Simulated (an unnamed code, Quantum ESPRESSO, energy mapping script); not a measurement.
# Spin model of CrSe2 in the CdI2 structure from collinear orders, part 2 of 3

How strongly do the moments of CrSe2 in the CdI2 structure couple under PBE+U (3.85 eV), QE, GBRV? The plan is to run several orders and fit a Heisenberg model.

PBE with U = 3.85 eV on Cr d, ortho-atomic projectors; plane waves, U on orthogonalised atomic orbitals unless named otherwise, collinear spin, no spin–orbit coupling.

So far. Step 3 (Order 1: parallel, cell A of 6 atoms): The run ends ferromagnetic.

**4. Run 2 (compensated +−; cell A, 6 atoms)**

Level of this step: PBE with U = 3.85 eV on Cr d, ortho-atomic projectors, GBRV potentials (Quantum ESPRESSO).

This order reverses 4 of the 6 neighbours at 3.53 Å, 0 of the 2 neighbours at 5.31 Å and 4 of the 6 neighbours at 6.11 Å, counted for an average magnetic atom.

Contents of pw.in:

```
&control
  calculation = 'scf'
  prefix = 'pw'
  outdir = './tmp/'
  pseudo_dir = './pseudo/'
  verbosity = 'low'
/
&system
  ibrav = 0
  nat = 6
  ntyp = 3
  ecutwfc = 45
  ecutrho = 360
  nbnd = 38
  occupations = 'smearing'
  smearing = 'fd'
  degauss = 0.00367493
  nspin = 2
  starting_magnetization(1) = 0.2143
  starting_magnetization(2) = -0.2143
/
&electrons
  conv_thr = 1.5e-08
  electron_maxstep = 120
  mixing_beta = 0.3
  mixing_mode = 'plain'
/
ATOMIC_SPECIES
  Cr1 51.9961 Cr.upf
  Cr2 51.9961 Cr.upf
  Se 78.9710 Se.upf
CELL_PARAMETERS angstrom
  -3.52805220 0.00000000 0.00000000
  0.00000000 0.00000000 -5.30832437
  0.00000000 -6.11076566 0.00000000
ATOMIC_POSITIONS crystal
  Cr1 0.50000000 0.00000000 0.50000000
  Cr2 0.00000000 0.00000000 0.00000000
  Se 0.50000000 0.73059478 0.16666667
  Se 0.00000000 0.73059478 0.66666667
  Se 0.00000000 0.26940522 0.33333333
  Se 0.50000000 0.26940522 0.83333333
K_POINTS automatic
  8 6 5 0 0 0
HUBBARD {ortho-atomic}
U Cr1-3d 3.85
U Cr2-3d 3.85
```

On the command line:

```bash
OMP_NUM_THREADS=1 mpirun -n 4 pw.x -nk 4 -in pw.in > pw.out
```

Output:

```text
[banner, memory and clock lines left out]
Program PWSCF v.7.5 starts
[...]
unit-cell volume          =     772.2976 (a.u.)^3
     number of atoms/cell      =            6
[...]
number of electrons       =        52.00
     number of Kohn-Sham states=           38
     kinetic-energy cutoff     =      45.0000  Ry
     charge density cutoff     =     360.0000  Ry
     scf convergence threshold =      1.5E-08
[...]
Exchange-correlation= SLA  PW   PBE  PBE
[...]
Hubbard projectors: ortho-atomic
     Hubbard parameters of DFT+U (Dudarev formulation) in eV:
[...]
atomic species   magnetization
[...]
4 Sym. Ops., with inversion, found
[...]
number of k points=    80  Fermi-Dirac smearing, width (Ry)=  0.0037
[...]
Number of occupied Hubbard levels =    6.8000
     Atomic wfc used for Hubbard projectors are orthogonalized
[...]
iteration #  1     ecut=    45.00 Ry     beta= 0.30
[...]
Number of occupied Hubbard levels =    7.5395
[...]
total energy              =    -524.83661267 Ry
     estimated scf accuracy    <       1.23270908 Ry
     total magnetization       =     0.00 Bohr mag/cell
     absolute magnetization    =     6.17 Bohr mag/cell
     iteration #  2     ecut=    45.00 Ry     beta= 0.30
[...]
total energy              =    -525.03431383 Ry
     estimated scf accuracy    <       1.40447009 Ry
     total magnetization       =     0.00 Bohr mag/cell
     absolute magnetization    =     7.39 Bohr mag/cell
     iteration #  3     ecut=    45.00 Ry     beta= 0.30
[...]
total energy              =    -525.18882032 Ry
     estimated scf accuracy    <       0.06003700 Ry
     total magnetization       =     0.00 Bohr mag/cell
     absolute magnetization    =     7.05 Bohr mag/cell
[...]
total energy              =    -525.21535834 Ry
[...]
iteration # 12     ecut=    45.00 Ry     beta= 0.30
[...]
total energy              =    -525.21535866 Ry
     estimated scf accuracy    <       0.00000006 Ry
     total magnetization       =    -0.00 Bohr mag/cell
     absolute magnetization    =     7.43 Bohr mag/cell
     iteration # 13     ecut=    45.00 Ry     beta= 0.30
[...]
Magnetic moment per site  (integrated on atomic sphere of radius R)
     atom   1 (R=0.291)  charge= 12.1144  magn=  3.0160
     atom   2 (R=0.291)  charge= 12.1144  magn= -3.0160
     atom   3 (R=0.291)  charge=  3.7012  magn=  0.0698
     atom   4 (R=0.291)  charge=  3.7011  magn= -0.0698
     atom   5 (R=0.291)  charge=  3.7011  magn= -0.0698
     atom   6 (R=0.291)  charge=  3.7012  magn=  0.0698
     End of self-consistent calculation
     =================== HUBBARD OCCUPATIONS ===================
     ------------------------ ATOM    1 ------------------------
     Tr[ns(  1)] (up, down, total) =   3.94382  0.56484  4.50867
     Atomic magnetic moment for atom   1 =   3.37898
     SPIN  1
     eigenvalues:
       0.532  0.539  0.951  0.959  0.963
     eigenvectors (columns):
       0.000 -0.033 -0.979 -0.000 -0.200
      -0.821 -0.000 -0.000 -0.572  0.000
[...]
occupation matrix ns (before diag.):
[...]
SPIN  2
     eigenvalues:
[...]
eigenvectors (columns):
[...]
occupation matrix ns (before diag.):
[...]
------------------------ ATOM    2 ------------------------
     Tr[ns(  2)] (up, down, total) =   0.56484  3.94382  4.50866
     Atomic magnetic moment for atom   2 =  -3.37898
     SPIN  1
     eigenvalues:
[...]
eigenvectors (columns):
[...]
occupation matrix ns (before diag.):
[...]
SPIN  2
     eigenvalues:
[...]
eigenvectors (columns):
[...]
occupation matrix ns (before diag.):
[...]
-0.010  0.000 -0.197  0.827 -0.000
       0.000 -0.200  0.000 -0.000  0.819
     Number of occupied Hubbard levels =    9.0173
     Number of k-points >= 100: set verbosity='high' to print the bands.
     the Fermi energy is     8.9049 ev
!    total energy              =    -525.21535879 Ry
     estimated scf accuracy    <       0.00000001 Ry
     smearing contrib. (-TS)   =      -0.00174537 Ry
     internal energy E=F+TS    =    -525.21361342 Ry
     The total energy is F=E-TS. E is the sum of the following terms:
     one-electron contribution =    -245.79293551 Ry
     hartree contribution      =     144.40971644 Ry
     xc contribution           =    -164.19748533 Ry
     ewald contribution        =    -259.93878683 Ry
     Hubbard energy            =       0.30587781 Ry
     total magnetization       =     0.00 Bohr mag/cell
     absolute magnetization    =     7.43 Bohr mag/cell
     convergence has been achieved in  13 iterations
```

Spin moment in the sphere by atom:

| atom | spin moment in the sphere (μB) |
| --- | --- |
| Cr1 | 3.02 |
| Cr2 | -3.02 |
| Se3 | 0.07 |
| Se4 | -0.07 |
| Se5 | -0.07 |
| Se6 | 0.07 |

The run ends antiferromagnetic, 59.07 meV a magnetic atom above the parallel order of its cell (energies taken at zero occupation width, not the printed F).

**5. Run 3 (parallel; cell B, 6 atoms)**

The parallel order again, as the reference for this cell.

This run holds the same structure in another cell (b 5.308 → 3.528 Å, c 6.111 → 10.617 Å, γ 90.0 → 120.0°).

Contents of pw.in:

```
&control
  calculation = 'scf'
  prefix = 'pw'
  outdir = './tmp/'
  pseudo_dir = './pseudo/'
  verbosity = 'low'
/
&system
  ibrav = 0
  nat = 6
  ntyp = 2
  ecutwfc = 45
  ecutrho = 360
  nbnd = 41
  occupations = 'smearing'
  smearing = 'fd'
  degauss = 0.00367493
  nspin = 2
  starting_magnetization(1) = 0.2143
/
&electrons
  conv_thr = 1.5e-08
  electron_maxstep = 120
  mixing_beta = 0.3
  mixing_mode = 'plain'
/
ATOMIC_SPECIES
  Cr 51.9961 Cr.upf
  Se 78.9710 Se.upf
CELL_PARAMETERS angstrom
  3.52805220 0.00000000 0.00000000
  -1.76402610 3.05538283 0.00000000
  0.00000000 0.00000000 10.61664873
ATOMIC_POSITIONS crystal
  Cr 0.00000000 0.00000000 0.00000000
  Cr 0.00000000 0.00000000 0.50000000
  Se 0.33333333 0.66666667 0.13470261
  Se 0.33333333 0.66666667 0.63470261
  Se 0.66666667 0.33333333 0.36529739
  Se 0.66666667 0.33333333 0.86529739
K_POINTS automatic
  10 10 3 0 0 0
HUBBARD {ortho-atomic}
U Cr-3d 3.85
```

Output:

```text
[banner, memory and clock lines left out]
Program PWSCF v.7.5 starts
[...]
unit-cell volume          =     772.2976 (a.u.)^3
     number of atoms/cell      =            6
[...]
number of electrons       =        52.00
     number of Kohn-Sham states=           41
     kinetic-energy cutoff     =      45.0000  Ry
     charge density cutoff     =     360.0000  Ry
[...]
The total energy is F=E-TS. E is the sum of the following terms:
     one-electron contribution =    -245.87015432 Ry
     hartree contribution      =     144.49052655 Ry
     xc contribution           =    -164.21135172 Ry
     ewald contribution        =    -259.93878696 Ry
     Hubbard energy            =       0.30775633 Ry
     total magnetization       =     5.23 Bohr mag/cell
     absolute magnetization    =     8.12 Bohr mag/cell
     convergence has been achieved in  15 iterations
[key lines of the parts left out:]
!    total energy              =    -525.22374040 Ry
the Fermi energy is     8.8450 ev
```

The run ends ferromagnetic. For each magnetic atom its energy differs from the parallel run of the first cell by 2.00 meV, an error that one common reference would have brought in.

**6. Order 4: compensated +−, cell B of 6 atoms**

This order reverses 0 of the 6 neighbours at 3.53 Å, 2 of the 2 neighbours at 5.31 Å and 0 of the 6 neighbours at 6.11 Å, counted for an average magnetic atom.

Changes to pw.in since step 5:

```diff
@@ -10,6 +10,6 @@
   nat = 6
-  ntyp = 2
+  ntyp = 3
   ecutwfc = 45
   ecutrho = 360
-  nbnd = 41
+  nbnd = 38
   occupations = 'smearing'
@@ -19,2 +19,3 @@
   starting_magnetization(1) = 0.2143
+  starting_magnetization(2) = -0.2143
 /
@@ -27,3 +28,4 @@
 ATOMIC_SPECIES
-  Cr 51.9961 Cr.upf
+  Cr1 51.9961 Cr.upf
+  Cr2 51.9961 Cr.upf
   Se 78.9710 Se.upf
@@ -34,4 +36,4 @@
 ATOMIC_POSITIONS crystal
-  Cr 0.00000000 0.00000000 0.00000000
-  Cr 0.00000000 0.00000000 0.50000000
+  Cr1 0.00000000 0.00000000 0.00000000
+  Cr2 0.00000000 0.00000000 0.50000000
   Se 0.33333333 0.66666667 0.13470261
@@ -43,2 +45,3 @@
 HUBBARD {ortho-atomic}
-U Cr-3d 3.85
+U Cr1-3d 3.85
+U Cr2-3d 3.85
```

Output:

```text
[banner, memory and clock lines left out]
Program PWSCF v.7.5 starts
[...]
unit-cell volume          =     772.2976 (a.u.)^3
     number of atoms/cell      =            6
[...]
number of electrons       =        52.00
     number of Kohn-Sham states=           38
     kinetic-energy cutoff     =      45.0000  Ry
     charge density cutoff     =     360.0000  Ry
[...]
The total energy is F=E-TS. E is the sum of the following terms:
     one-electron contribution =    -245.94285895 Ry
     hartree contribution      =     144.59983020 Ry
     xc contribution           =    -164.24150421 Ry
     ewald contribution        =    -259.93878696 Ry
     Hubbard energy            =       0.29829915 Ry
     total magnetization       =     0.00 Bohr mag/cell
     absolute magnetization    =     8.32 Bohr mag/cell
     convergence has been achieved in  15 iterations
[key lines of the parts left out:]
!    total energy              =    -525.22697486 Ry
the Fermi energy is     8.9037 ev
```

The run ends antiferromagnetic, 21.24 meV a magnetic atom below the parallel order of its cell (energies taken at zero occupation width, not the printed F).

**7. Run 5 (parallel; cell C, 9 atoms)**

The parallel order again, as the reference for this cell.

Contents of pw.in:

```
&control
  calculation = 'scf'
  prefix = 'pw'
  outdir = './tmp/'
  pseudo_dir = './pseudo/'
  verbosity = 'low'
/
&system
  ibrav = 0
  nat = 9
  ntyp = 2
  ecutwfc = 45
  ecutrho = 360
  nbnd = 60
  occupations = 'smearing'
  smearing = 'fd'
  degauss = 0.00367493
  nspin = 2
  starting_magnetization(1) = 0.2143
/
&electrons
  conv_thr = 2.2e-08
  electron_maxstep = 120
  mixing_beta = 0.3
  mixing_mode = 'plain'
/
ATOMIC_SPECIES
  Cr 51.9961 Cr.upf
  Se 78.9710 Se.upf
CELL_PARAMETERS angstrom
  0.00000000 0.00000000 -5.30832437
  0.00000000 6.11076566 0.00000000
  5.29207830 -3.05538283 0.00000000
ATOMIC_POSITIONS crystal
  Cr 0.00000000 0.00000000 0.00000000
  Cr 0.00000000 0.33333333 0.66666667
  Cr 0.00000000 0.66666667 0.33333333
  Se 0.73059478 0.33333333 0.00000000
  Se 0.73059478 0.66666667 0.66666667
  Se 0.73059478 0.00000000 0.33333333
  Se 0.26940522 0.33333333 0.33333333
  Se 0.26940522 0.66666667 0.00000000
  Se 0.26940522 0.00000000 0.66666667
K_POINTS automatic
  6 6 6 0 0 0
HUBBARD {ortho-atomic}
U Cr-3d 3.85
```

Output:

```text
[banner, memory and clock lines left out]
Program PWSCF v.7.5 starts
[...]
unit-cell volume          =    1158.4464 (a.u.)^3
     number of atoms/cell      =            9
[...]
number of electrons       =        78.00
     number of Kohn-Sham states=           60
     kinetic-energy cutoff     =      45.0000  Ry
     charge density cutoff     =     360.0000  Ry
[...]
The total energy is F=E-TS. E is the sum of the following terms:
     one-electron contribution =    -368.80216456 Ry
     hartree contribution      =     216.73185505 Ry
     xc contribution           =    -246.31636160 Ry
     ewald contribution        =    -389.90818025 Ry
     Hubbard energy            =       0.46216436 Ry
     total magnetization       =     7.80 Bohr mag/cell
     absolute magnetization    =    12.20 Bohr mag/cell
     convergence has been achieved in  14 iterations
[key lines of the parts left out:]
!    total energy              =    -787.83543579 Ry
the Fermi energy is     8.8352 ev
```

The run ends ferromagnetic. For each magnetic atom its energy differs from the parallel run of the first cell by 3.14 meV, an error that one common reference would have brought in.

**8. Uncompensated ++− start in cell C (9 atoms)**

This order reverses 4 of the 6 neighbours at 3.53 Å, 0 of the 2 neighbours at 5.31 Å and 0 of the 6 neighbours at 6.11 Å, counted for an average magnetic atom.

Changes to pw.in since step 7:

```diff
@@ -10,6 +10,6 @@
   nat = 9
-  ntyp = 2
+  ntyp = 3
   ecutwfc = 45
   ecutrho = 360
-  nbnd = 60
+  nbnd = 57
   occupations = 'smearing'
@@ -19,2 +19,3 @@
   starting_magnetization(1) = 0.2143
+  starting_magnetization(2) = -0.2143
 /
@@ -27,3 +28,4 @@
 ATOMIC_SPECIES
-  Cr 51.9961 Cr.upf
+  Cr1 51.9961 Cr.upf
+  Cr2 51.9961 Cr.upf
   Se 78.9710 Se.upf
@@ -34,5 +36,5 @@
 ATOMIC_POSITIONS crystal
-  Cr 0.00000000 0.00000000 0.00000000
-  Cr 0.00000000 0.33333333 0.66666667
-  Cr 0.00000000 0.66666667 0.33333333
+  Cr1 0.00000000 0.00000000 0.00000000
+  Cr1 0.00000000 0.33333333 0.66666667
+  Cr2 0.00000000 0.66666667 0.33333333
   Se 0.73059478 0.33333333 0.00000000
@@ -46,2 +48,3 @@
 HUBBARD {ortho-atomic}
-U Cr-3d 3.85
+U Cr1-3d 3.85
+U Cr2-3d 3.85
```

Output:

```text
[banner, memory and clock lines left out]
Program PWSCF v.7.5 starts
[...]
unit-cell volume          =    1158.4464 (a.u.)^3
     number of atoms/cell      =            9
[...]
number of electrons       =        78.00
     number of Kohn-Sham states=           57
     kinetic-energy cutoff     =      45.0000  Ry
     charge density cutoff     =     360.0000  Ry
[...]
The total energy is F=E-TS. E is the sum of the following terms:
     one-electron contribution =    -368.65116955 Ry
     hartree contribution      =     216.56229424 Ry
     xc contribution           =    -246.28117368 Ry
     ewald contribution        =    -389.90818025 Ry
     Hubbard energy            =       0.46301250 Ry
     total magnetization       =     2.61 Bohr mag/cell
     absolute magnetization    =    10.97 Bohr mag/cell
     convergence has been achieved in  14 iterations
[key lines of the parts left out:]
!    total energy              =    -787.81831623 Ry
the Fermi energy is     8.8655 ev
```

The run ends ferrimagnetic, 78.44 meV a magnetic atom above the parallel order of its cell (energies taken at zero occupation width, not the printed F).

(Part 2 of 3 ends here.)

[Logs and program files are shortened in this print: banners, set-up blocks, solver, clock and traceback lines can be left out without a mark of their own.]

[Logs are printed without paths, hosts, clocks, repeated set-up lines and the standing remarks that a program may print on its own settings, such as how far it seeks lower states.]

[Hosts, paths, dates, database ids (printed as entryN), source tags and the programs' standing remarks are cut or masked in the printed files.]

[Where a cell is said to come from a database of computed structures, the database is the Materials Project.]
